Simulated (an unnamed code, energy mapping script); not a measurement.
# CrO2: energy mapping under PBE+U (4.2 eV, AMF)

Aim: the exchange couplings of CrO2 from the energies of a few collinear orders, and the ordering temperature that they give.

Method: PBE with U = 4.2 eV on Cr d, around mean field, ortho-atomic projectors, double counting around the mean field, Gaussian occupations; plane waves, U on orthogonalised atomic orbitals unless named otherwise, collinear spin, no spin–orbit coupling, in the unnamed code.

### Step 1. The structure

The structure is tetragonal, space group P4_2/mnm (No. 136). Conventional cell: a = 4.421 Å, b = 4.421 Å, c = 2.917 Å, α = 90.00°, β = 90.00°, γ = 90.00°. Nearest to Cr lie 6 O at 1.88 to 1.92 Å. Nearest to O lie 3 Cr at 1.88 to 1.92 Å. Farther neighbours and most contacts between anions are not listed.

As a file:

```cif
data_structure
_symmetry_space_group_name_H-M 'P4_2/mnm'
_symmetry_Int_Tables_number 136
_cell_length_a 4.4210
_cell_length_b 4.4210
_cell_length_c 2.9170
_cell_angle_alpha 90.000
_cell_angle_beta 90.000
_cell_angle_gamma 90.000
_cell_volume 57.01
loop_
_atom_site_label
_atom_site_type_symbol
_atom_site_symmetry_multiplicity
_atom_site_Wyckoff_symbol
_atom_site_fract_x
_atom_site_fract_y
_atom_site_fract_z
_atom_site_occupancy
Cr1 Cr 2 a 0.00000 0.00000 0.00000 1
O1 O 4 f 0.30100 0.30100 0.00000 1
```

The U corrects the self-interaction that lets semilocal functionals spread d and f electrons too far. Its value here is typed, not computed. Double counting around the mean field suits weakly correlated, itinerant shells better than the localised limit. Settings are also changed on purpose: double counting around the mean field, Gaussian occupations.

### Step 2. A run to fix the orbital filling

A corrected shell can settle in several orbital fillings. One parallel run, with an occupation width a fifth wider than the orders use, therefore is to supply the occupation matrices. All orders start from them.

input.yaml reads:

```yaml
crystal:
  lattice:
    - [4.421, 0.0, 0.0]
    - [0.0, 4.421, 0.0]
    - [0.0, 0.0, 2.917]
  atoms:
    - { symbol: Cr, position: [0.0, 0.0, 0.0], spin: 3.0 }
    - { symbol: Cr, position: [0.5, 0.5, 0.5], spin: 3.0 }
    - { symbol: O, position: [0.301, 0.301, 0.0] }
    - { symbol: O, position: [0.199, 0.801, 0.5] }
    - { symbol: O, position: [0.699, 0.699, 0.0] }
    - { symbol: O, position: [0.801, 0.199, 0.5] }
magnetization:
  spin_polarized: true
kpoints:
  mp_grid: { grid: [8, 8, 12] }
hamiltonian:
  xc: pbe
  hubbard:
    sites: [{ species: Cr, l: d, u_eff: 4.2 }]
    double_counting: amf
    projectors: ortho-atomic
scf:
  occupations: { method: gaussian, width: 0.06 }
output:
  eigenvalues: true
```

Run with:

```sh
$ dft run input.yaml --threads 4 --pin off --max-ram 14336MiB --backend cpu --events-out ev --progress --plain --runs-dir out
```

Numbers of over 12 decimals in the logs are rounded to 6 here.

The log of the run:

```text
Engine: dft, aarch64-unknown-linux-gnu
Pseudopotentials: kind: paw
Pseudopotential: Cr, paw, valence charge 14, recommended cutoff 420 eV (normal), Cr.paw
Pseudopotential: O, paw, valence charge 6, recommended cutoff 420 eV (normal), O.paw
Functional definition: PBE
  parameter kappa = 0.804
  parameter beta = 0.066725
  exchange = pbe_x(kappa = kappa, mu = beta*pi^2/3)
  correlation = pbe_c(beta = beta)
Crystal: 6 atoms, lattice volume = 57.013 Å³
Basis set: ecut = 420 eV, 1121 PW (Γ)
Bands: 35, of which v1, the nominal top of the filled ones, is band 26 counted from 1 (25 counted from 0)
Symmetry: 16 space group operations
Space group: P42/mnm (ITA 136), of the structure as read, at distance tolerance 3.8e-5 Å
Magnetic group: BNS 136.495 (UNI 1155), of the structure as read, at distance tolerance 3.8e-5 Å
k-points: 105 of 768
Non-local potential: Cr, projectors of the file, l = 0: 3, l = 1: 2, l = 2: 3, l = 3: 1
Non-local potential: O, projectors of the file, l = 0: 2, l = 1: 2, l = 2: 1
PAW form: soft (Blöchl's): semilocal exchange-correlation on the pseudo side does not see the compensation charge
PAW one-centre angular grid: Cr, 590 points (default); XC on 64 Gauss nodes
PAW one-centre angular grid: O, 110 points (default); XC on 64 Gauss nodes
Initial density: superposition of atomic densities (chi_scale 0.1, normalization cell, long waves kept (reshape's long-wave potential 0.00 eV rms))
Starting moments: Σ|m| = 6 μB on 2 of 6 sites
Initial wavefunctions: pseudopotential atomic-orbital guess
Functional: x = pbe(κ = 0.804, μ = 0.219515), c = pbe(β = 0.066725)
SCF iter   1: F=—  HF=-9026.235588 eV  |F-HF|=—  |Δ(HF+E_count)|=         —  Δρ=1.03e-1 (↑1.03e-1 ↓5.85e-2)  dr2=5.90e0  dr2_m=2.29e0  M=4.000 μB ∫|m|=4.648 μB  β_m=0.30  ethr=3.10e-3  ⟨swp⟩=5.3  Hψ=24052  notcnv=0  defer=8
preconditioner: auto → Kerker (q_TF=auto, 2.687 Å⁻¹)  [metal: Δε(μ)=0.002 eV  Ē_g=11.106 eV  σ=0.060 eV  W_gap=0.02  n_scr=18 (ndim 8)  ℏωp=29.5 eV  f_vac=0.000  D(μ)=2.09/eV (n_scr^D=10)]
spin=Collinear: Kerker preconditioning applied to the charge; magnetization (m = ρ↑ − ρ↓) channel mixes plain (no charge-response kernel on spin).
SCF iter   2: F=—  HF=-9026.684892 eV  |F-HF|=—  |Δ(HF+E_count)|=   4.49e-1  Δρ=5.25e-2 (↑5.25e-2 ↓4.49e-2)  dr2=5.41e-1  dr2_m=1.01e0  M=4.000 μB ∫|m|=4.721 μB  β_m=0.30  ethr=3.10e-3  ⟨swp⟩=2.8  Hψ=14508  notcnv=0  defer=215
SCF iter   3: F=—  HF=-9027.295262 eV  |F-HF|=—  |Δ(HF+E_count)|=   6.10e-1  Δρ=3.86e-2 (↑3.86e-2 ↓3.40e-2)  dr2=2.35e-1  dr2_m=5.72e-1  M=4.000 μB ∫|m|=4.641 μB  β_m=0.30  ethr=1.04e-3  ⟨swp⟩=2.0  Hψ=9749  notcnv=0  defer=215
[...]
Symmetry: 4 space group operations
k-points: 250 of 768
[...]
Starting moments: Σ|m| = 6 μB on 2 of 6 sites; this step starts from the density that it was given
[...]
spin=Collinear: Kerker preconditioning applied to the charge; magnetization (m = ρ↑ − ρ↓) channel mixes plain (no charge-response kernel on spin).
[...]
an SCF along what the orbitals of the run's state read of its open shells (or to have them read: on a GPU, or by another smearing), with 12 of the crystal's symmetry operations given up (250 k-points in place of 105), reached no lower state that the run goes on to. This is no proof of a minimum
Symmetry: 8 space group operations
k-points: 126 of 768
[...]
spin=Collinear: Kerker preconditioning applied to the charge; magnetization (m = ρ↑ − ρ↓) channel mixes plain (no charge-response kernel on spin).
[...]
an SCF along what the orbitals of the run's state read of its open shells (or to have them read: on a GPU, or by another smearing), with 8 of the crystal's symmetry operations given up (126 k-points in place of 105), reached no lower state that the run goes on to. This is no proof of a minimum
SCF converged after 18 iterations
Magnetization: 3.9835 μB (27.9918 up, 24.0082 down)
Absolute magnetization: 3.9886 μB (∫|ρ↑−ρ↓|, with the PAW one-centre terms)
Spin contamination: 0.0330 ħ² per cell (⟨S²⟩ above its minimum at these occupations)
Per-site moments (μB) at R_I (Å): [(1.393965, 0.776294), (1.393965, 0.776294), (0.124907, 0.776294), (0.124907, 0.776294), (0.124907, 0.776294), (0.124907, 0.776294)]
Free energy (F): -9028.316126 eV
Harris-Foulkes:  -9028.316126 eV  (|F-HF|=4.02e-9)
Internal energy: -9028.315621 eV  (E = F + TS)
E sigma→0 (E₀):  -9028.315873 eV
Entropy (-TS):   -0.000505 eV (-0.084 meV/atom)
Fermi energy:    10.610126 eV
--- Per-component energies (eV) ---
  E_band       = -511.791133
  E_kinetic    = 1377.186892
  E_local      = -4405.087378  (includes V_loc(G=0)·N_el)
  E_nonlocal   = 344.705077
  E_hartree    = 1757.099790
  E_xc         = -571.939922
  E_vxc        = -729.562554  (∫ρ·V_xc dr)
  E_hubbard    = -2.326186  (on-site DFT+U / exact-exchange correction)
  E_vhub       = -4.652332  (the Hubbard potential's part of the band-sum identity)
  E_paw        = -3015.822412  (= ΣΔE_a)
  E_vpaw       = -608.589524  (= ΣTr[D̂ρ^β])
  E_aug_tail   = 0.010970  (compensation charges beyond the density's cutoff)
  E_ewald      = -4512.142452
  E_smearing   = -0.000505  (= −TS)
  E_closure    = -0.000000  (closes the sum)
  Σ components = -9028.316126   (vs F -9028.316126, Δ=0.00e0)
DFT+U double counting: amf (around mean field; hamiltonian.hubbard.double_counting)
--- Band table (eV; the first three rows and the last of 210) ---
  k-point 0 ↑: bands = [... 22 lower, 8.2498, 8.4571, 9.0520, 9.4584, 9.4584, 9.9496, 11.0146, 12.5586, ... 5 higher]
  k-point 1 ↑: bands = [... 22 lower, 8.0773, 8.6252, 9.0464, 9.6213, 9.6213, 9.8964, 10.9884, 12.6359, ... 5 higher]
  k-point 2 ↑: bands = [... 22 lower, 7.7258, 8.8346, 9.0301, 9.6857, 9.9374, 9.9374, 10.9717, 12.6569, ... 5 higher]
  k-point 104 ↓: bands = [... 22 lower, 9.4362, 9.4362, 11.2991, 11.2991, 13.0896, 13.0896, 13.2327, 13.2327, ... 5 higher]
Occupation matrices written to <dir>
```

Elapsed: 92 s, on 4 threads of Arm Neoverse V1, shared host; peak memory 2.8 GiB.

In the SCF lines HF is the Harris–Foulkes energy and dr2 the Hartree energy of the density residual, in eV; the loop may stop once dr2 is under the threshold and the program's other checks hold. Hψ counts applications of the Hamiltonian.

This step gave:

| Quantity | Value |
| --- | --- |
| final state | ferromagnetic |
| electrons in the corrected shells | 4.269, 4.269 e |
| largest moment | 1.394 μB |

### Step 3. Order 1: parallel, cell A of 12 atoms

Each cell gets its own parallel run on the same mesh, so that most of the mesh error cancels in the differences.

input.yaml reads:

```yaml
crystal:
  lattice:
    - [4.421, 0.0, 0.0]
    - [0.0, 4.421, 0.0]
    - [0.0, 0.0, 5.834]
  atoms:
    - { symbol: Cr, position: [0.0, 0.0, 0.0], spin: 3.0 }
    - { symbol: Cr, position: [0.0, 0.0, 0.5], spin: 3.0 }
    - { symbol: Cr, position: [0.5, 0.5, 0.25], spin: 3.0 }
    - { symbol: Cr, position: [0.5, 0.5, 0.75], spin: 3.0 }
    - { symbol: O, position: [0.301, 0.301, 0.0] }
    - { symbol: O, position: [0.301, 0.301, 0.5] }
    - { symbol: O, position: [0.199, 0.801, 0.25] }
    - { symbol: O, position: [0.199, 0.801, 0.75] }
    - { symbol: O, position: [0.699, 0.699, 0.0] }
    - { symbol: O, position: [0.699, 0.699, 0.5] }
    - { symbol: O, position: [0.801, 0.199, 0.25] }
    - { symbol: O, position: [0.801, 0.199, 0.75] }
magnetization:
  spin_polarized: true
kpoints:
  mp_grid: { grid: [8, 8, 6] }
hamiltonian:
  xc: pbe
  hubbard:
    sites:
      - { species: Cr, l: d, u_eff: 4.2 }
      - { site: 0, l: d, u_eff: 4.2, starting_ns: [{ spin: up, occupation_matrix: cr1_major }, { spin: down, occupation_matrix: cr1_minor }] }
      - { site: 1, l: d, u_eff: 4.2, starting_ns: [{ spin: up, occupation_matrix: cr1_major }, { spin: down, occupation_matrix: cr1_minor }] }
      - { site: 2, l: d, u_eff: 4.2, starting_ns: [{ spin: up, occupation_matrix: cr2_major }, { spin: down, occupation_matrix: cr2_minor }] }
      - { site: 3, l: d, u_eff: 4.2, starting_ns: [{ spin: up, occupation_matrix: cr2_major }, { spin: down, occupation_matrix: cr2_minor }] }
    double_counting: amf
    projectors: ortho-atomic
    occupation_matrices:
      cr1_major:
        matrix:
          - [0.762, 0.0, 0.0, 0.0, 0.294]
          - [0.0, 0.65, 0.312, 0.0, 0.0]
          - [0.0, 0.312, 0.65, 0.0, 0.0]
          - [0.0, 0.0, 0.0, 0.288, 0.0]
          - [0.294, 0.0, 0.0, 0.0, 0.59]
      cr1_minor:
        matrix:
          - [0.181, 0.0, 0.0, 0.0, -0.114]
          - [0.0, 0.269, -0.106, 0.0, 0.0]
          - [0.0, -0.106, 0.269, 0.0, 0.0]
          - [0.0, 0.0, 0.0, 0.305, 0.0]
          - [-0.114, 0.0, 0.0, 0.0, 0.304]
      cr2_major:
        matrix:
          - [0.762, 0.0, 0.0, 0.0, -0.294]
          - [0.0, 0.65, -0.312, 0.0, 0.0]
          - [0.0, -0.312, 0.65, 0.0, 0.0]
          - [0.0, 0.0, 0.0, 0.288, 0.0]
          - [-0.294, 0.0, 0.0, 0.0, 0.59]
      cr2_minor:
        matrix:
          - [0.181, 0.0, 0.0, 0.0, 0.114]
          - [0.0, 0.269, 0.106, 0.0, 0.0]
          - [0.0, 0.106, 0.269, 0.0, 0.0]
          - [0.0, 0.0, 0.0, 0.305, 0.0]
          - [0.114, 0.0, 0.0, 0.0, 0.304]
scf:
  occupations: { method: gaussian, width: 0.05 }
output:
  eigenvalues: true
```

The log of the run:

```text
[...]
Crystal: 12 atoms, lattice volume = 114.027 Å³
Basis set: ecut = 420 eV, 2259 PW (Γ)
Bands: 70, of which v1, the nominal top of the filled ones, is band 52 counted from 1 (51 counted from 0)
Symmetry: 32 space group operations
[...]
k-points: 60 of 384
[...]
Starting moments: Σ|m| = 12 μB on 4 of 12 sites
[...]
SCF iter   1: F=—  HF=-18055.767386 eV  |F-HF|=—  |Δ(HF+E_count)|=         —  Δρ=1.33e-1 (↑1.33e-1 ↓5.88e-2)  dr2=1.86e1  dr2_m=6.46e0  M=8.000 μB ∫|m|=8.108 μB  β_m=0.30  ethr=3.10e-3  ⟨swp⟩=6.1  Hψ=27133  notcnv=0  defer=47
[...]
spin=Collinear: Resta preconditioning applied to the charge; magnetization (m = ρ↑ − ρ↓) channel mixes plain (no charge-response kernel on spin).
SCF iter   2: F=—  HF=-18054.797399 eV  |F-HF|=—  |Δ(HF+E_count)|=   9.70e-1  Δρ=5.86e-2 (↑5.86e-2 ↓5.53e-2)  dr2=8.38e-1  dr2_m=2.86e0  M=8.000 μB ∫|m|=8.081 μB  β_m=0.30  ethr=3.10e-3  ⟨swp⟩=2.6  Hψ=15556  notcnv=0  defer=1060
[...]
SCF iter  16: F=-18056.632105 eV  HF=-18056.632105 eV  |F-HF|=3.49e-9  |Δ(HF+E_count)|=   2.00e-8  Δρ=2.16e-6 (↑2.16e-6 ↓7.93e-7)  dr2=7.12e-9  dr2_m=1.07e-9  M=7.970 μB ∫|m|=8.006 μB  ethr=9.62e-11  ⟨swp⟩=7.8  Hψ=28063  notcnv=0
SCF 1 converged in 16 iterations: F = -18056.632105 eV  dr2 = 7.12e-9
[...]
SCF converged after 16 iterations
Magnetization: 7.9702 μB (55.9851 up, 48.0149 down)
Absolute magnetization: 7.9802 μB (∫|ρ↑−ρ↓|, with the PAW one-centre terms)
[...]
Per-site moments (μB) at R_I (Å): [(1.394768, 0.776294), (1.394768, 0.776294), (1.394768, 0.776294), (1.394768, 0.776294), (0.124814, 0.776294), (0.124814, 0.776294), (0.124814, 0.776294), (0.124814, 0.776294), (0.124814, 0.776294), (0.124814, 0.776294), (0.124814, 0.776294), (0.124814, 0.776294)]
Free energy (F): -18056.632105 eV
[...]
Internal energy: -18056.631480 eV  (E = F + TS)
E sigma→0 (E₀):  -18056.631793 eV
Entropy (-TS):   -0.000626 eV (-0.052 meV/atom)
Fermi energy:    10.610659 eV
[...]
DFT+U double counting: amf (around mean field; hamiltonian.hubbard.double_counting)
--- Specified on-site occupations, and those of the state reported ---
  electrons in the specified blocks: 17.0720 specified, 17.0769 found
  site 0 (l=d) ↓: largest change of an orbital's occupation 0.0010; electrons 1.3280 specified, 1.3289 found; spectral distance 0.0014
[...]
site 3 (l=d) ↑: largest change of an orbital's occupation 0.0006; electrons 2.9400 specified, 2.9404 found; spectral distance 0.0007
[...]
--- Band table (eV; the first three rows and the last of 120) ---
  k-point 0 ↑: bands = [... 48 lower, 8.7349, 8.7349, 9.0521, 9.4588, 9.4588, 9.9500, 10.6788, 10.6788, ... 14 higher]
  k-point 1 ↑: bands = [... 48 lower, 8.7817, 8.7945, 9.0465, 9.6215, 9.6215, 9.8969, 10.6266, 10.6266, ... 14 higher]
  k-point 2 ↑: bands = [... 48 lower, 8.8734, 8.9062, 9.0300, 9.6861, 9.9375, 9.9375, 10.4763, 10.4763, ... 14 higher]
  k-point 59 ↓: bands = [... 48 lower, 11.9243, 11.9243, 11.9243, 11.9243, 12.5304, 12.5304, 12.5304, 12.5304, ... 14 higher]
Occupation matrices written to <dir>
```

Run time: 27 s. Hardware: 4 threads; peak memory 1 GiB; 1.8 min of CPU time.

Spin moment in the sphere by atom:

```tsv
atom	spin moment in the sphere (μB)
Cr1	1.39
Cr2	1.39
Cr3	1.39
Cr4	1.39
O5	0.12
O6	0.12
O7	0.12
O8	0.12
O9	0.12
O10	0.12
O11	0.12
O12	0.12
```

The run ends ferromagnetic.

### Step 4. Compensated +−+− start in cell A (12 atoms)

This order reverses 2 of the 2 neighbours at 2.92 Å, 4 of the 8 neighbours at 3.45 Å and 0 of the 4 neighbours at 4.42 Å, counted for an average magnetic atom.

input.yaml, as its differences from that of step 3:

```diff
@@ -7,5 +7,5 @@
     - { symbol: Cr, position: [0.0, 0.0, 0.0], spin: 3.0 }
-    - { symbol: Cr, position: [0.0, 0.0, 0.5], spin: 3.0 }
+    - { symbol: Cr, position: [0.0, 0.0, 0.5], spin: -3.0 }
     - { symbol: Cr, position: [0.5, 0.5, 0.25], spin: 3.0 }
-    - { symbol: Cr, position: [0.5, 0.5, 0.75], spin: 3.0 }
+    - { symbol: Cr, position: [0.5, 0.5, 0.75], spin: -3.0 }
     - { symbol: O, position: [0.301, 0.301, 0.0] }
@@ -28,5 +28,5 @@
       - { site: 0, l: d, u_eff: 4.2, starting_ns: [{ spin: up, occupation_matrix: cr1_major }, { spin: down, occupation_matrix: cr1_minor }] }
-      - { site: 1, l: d, u_eff: 4.2, starting_ns: [{ spin: up, occupation_matrix: cr1_major }, { spin: down, occupation_matrix: cr1_minor }] }
+      - { site: 1, l: d, u_eff: 4.2, starting_ns: [{ spin: up, occupation_matrix: cr1_minor }, { spin: down, occupation_matrix: cr1_major }] }
       - { site: 2, l: d, u_eff: 4.2, starting_ns: [{ spin: up, occupation_matrix: cr2_major }, { spin: down, occupation_matrix: cr2_minor }] }
-      - { site: 3, l: d, u_eff: 4.2, starting_ns: [{ spin: up, occupation_matrix: cr2_major }, { spin: down, occupation_matrix: cr2_minor }] }
+      - { site: 3, l: d, u_eff: 4.2, starting_ns: [{ spin: up, occupation_matrix: cr2_minor }, { spin: down, occupation_matrix: cr2_major }] }
     double_counting: amf
```

The log of the run:

```text
[...]
Crystal: 12 atoms, lattice volume = 114.027 Å³
Basis set: ecut = 420 eV, 2259 PW (Γ)
Bands: 70, of which v1, the nominal top of the filled ones, is band 52 counted from 1 (51 counted from 0)
Symmetry: 8 space group operations
[...]
k-points: 60 of 384 (time reversal used)
[...]
Starting moments: Σ|m| = 12 μB on 4 of 12 sites
Starting magnetic order: antiferromagnet; a translation exchanges its spin sublattices: spin-degenerate at every k-point
[...]
SCF iter   1: F=—  HF=-18055.643618 eV  |F-HF|=—  |Δ(HF+E_count)|=         —  Δρ=1.06e-1 (↑1.06e-1 ↓1.06e-1)  dr2=1.90e1  dr2_m=7.16e0  M=0.000 μB ∫|m|=7.834 μB  β_m=0.30  ethr=3.10e-3  ⟨swp⟩=4.5  Hψ=12468  notcnv=0  defer=152
[...]
SCF iter  15: F=-18056.811922 eV  HF=-18056.811922 eV  |F-HF|=1.45e-8  |Δ(HF+E_count)|=   6.73e-8  Δρ=2.85e-6 (↑2.85e-6 ↓2.85e-6)  dr2=2.36e-8  dr2_m=2.70e-9  M=0.000 μB ∫|m|=6.526 μB  ethr=9.62e-11  ⟨swp⟩=9.5  Hψ=13475  notcnv=0
SCF 1 converged in 15 iterations: F = -18056.811922 eV  dr2 = 2.36e-8
[...]
SCF converged after 15 iterations
Magnetization: 0.0000 μB (52.0000 up, 52.0000 down)
Absolute magnetization: 6.5402 μB (∫|ρ↑−ρ↓|, with the PAW one-centre terms)
[...]
Per-site moments (μB) at R_I (Å): [(1.236319, 0.776294), (-1.236319, 0.776294), (1.236319, 0.776294), (-1.236319, 0.776294), (0.041271, 0.776294), (-0.041271, 0.776294), (0.041271, 0.776294), (-0.041271, 0.776294), (0.041271, 0.776294), (-0.041271, 0.776294), (0.041271, 0.776294), (-0.041271, 0.776294)]
Free energy (F): -18056.811922 eV
[...]
Internal energy: -18056.811912 eV  (E = F + TS)
E sigma→0 (E₀):  -18056.811917 eV
Entropy (-TS):   -0.000009 eV (-0.001 meV/atom)
Fermi energy:    10.412354 eV
[...]
DFT+U double counting: amf (around mean field; hamiltonian.hubbard.double_counting)
--- Specified on-site occupations, and those of the state reported ---
  electrons in the specified blocks: 17.0720 specified, 17.1087 found
[...]
--- Band table (eV; the first three rows and the last of 120) ---
  k-point 0 ↑: bands = [... 48 lower, 9.5426, 9.5922, 9.5922, 10.0567, 10.6168, 11.6293, 11.9062, 12.2853, ... 14 higher]
  k-point 1 ↑: bands = [... 48 lower, 9.1236, 9.9506, 9.9506, 10.0123, 10.5651, 11.4765, 12.0667, 12.2718, ... 14 higher]
  k-point 2 ↑: bands = [... 48 lower, 9.0485, 9.7838, 10.2198, 10.2198, 10.5100, 11.2816, 12.2433, 12.2838, ... 14 higher]
  k-point 59 ↓: bands = [... 48 lower, 8.9083, 8.9083, 9.4098, 9.4098, 11.6411, 11.6411, 12.3718, 12.3718, ... 14 higher]
Occupation matrices written to <dir>
```

Wall time 23 s (4 threads); peak memory 0.9 GiB; 90 s of CPU time.

Spin moment in the sphere by atom:

```tsv
atom	spin moment in the sphere (μB)
Cr1	1.24
Cr2	-1.24
Cr3	1.24
Cr4	-1.24
O5	0.04
O6	-0.04
O7	0.04
O8	-0.04
O9	0.04
O10	-0.04
O11	0.04
O12	-0.04
```

The run ends antiferromagnetic, 45.03 meV a magnetic atom below the parallel order of its cell.

[end of part 1 of 2]

[Logs and program files are shortened in this print: banners, set-up blocks, solver, clock and traceback lines can be left out without a mark of their own.]

[Logs are printed without paths, hosts, clocks, repeated set-up lines and the standing remarks that a program may print on its own settings, such as how far it seeks lower states.]

[Hosts, paths, dates, database ids (printed as entryN), source tags and the programs' standing remarks are cut or masked in the printed files.]

[Where a cell is said to come from a database of computed structures, the database is the Materials Project.]
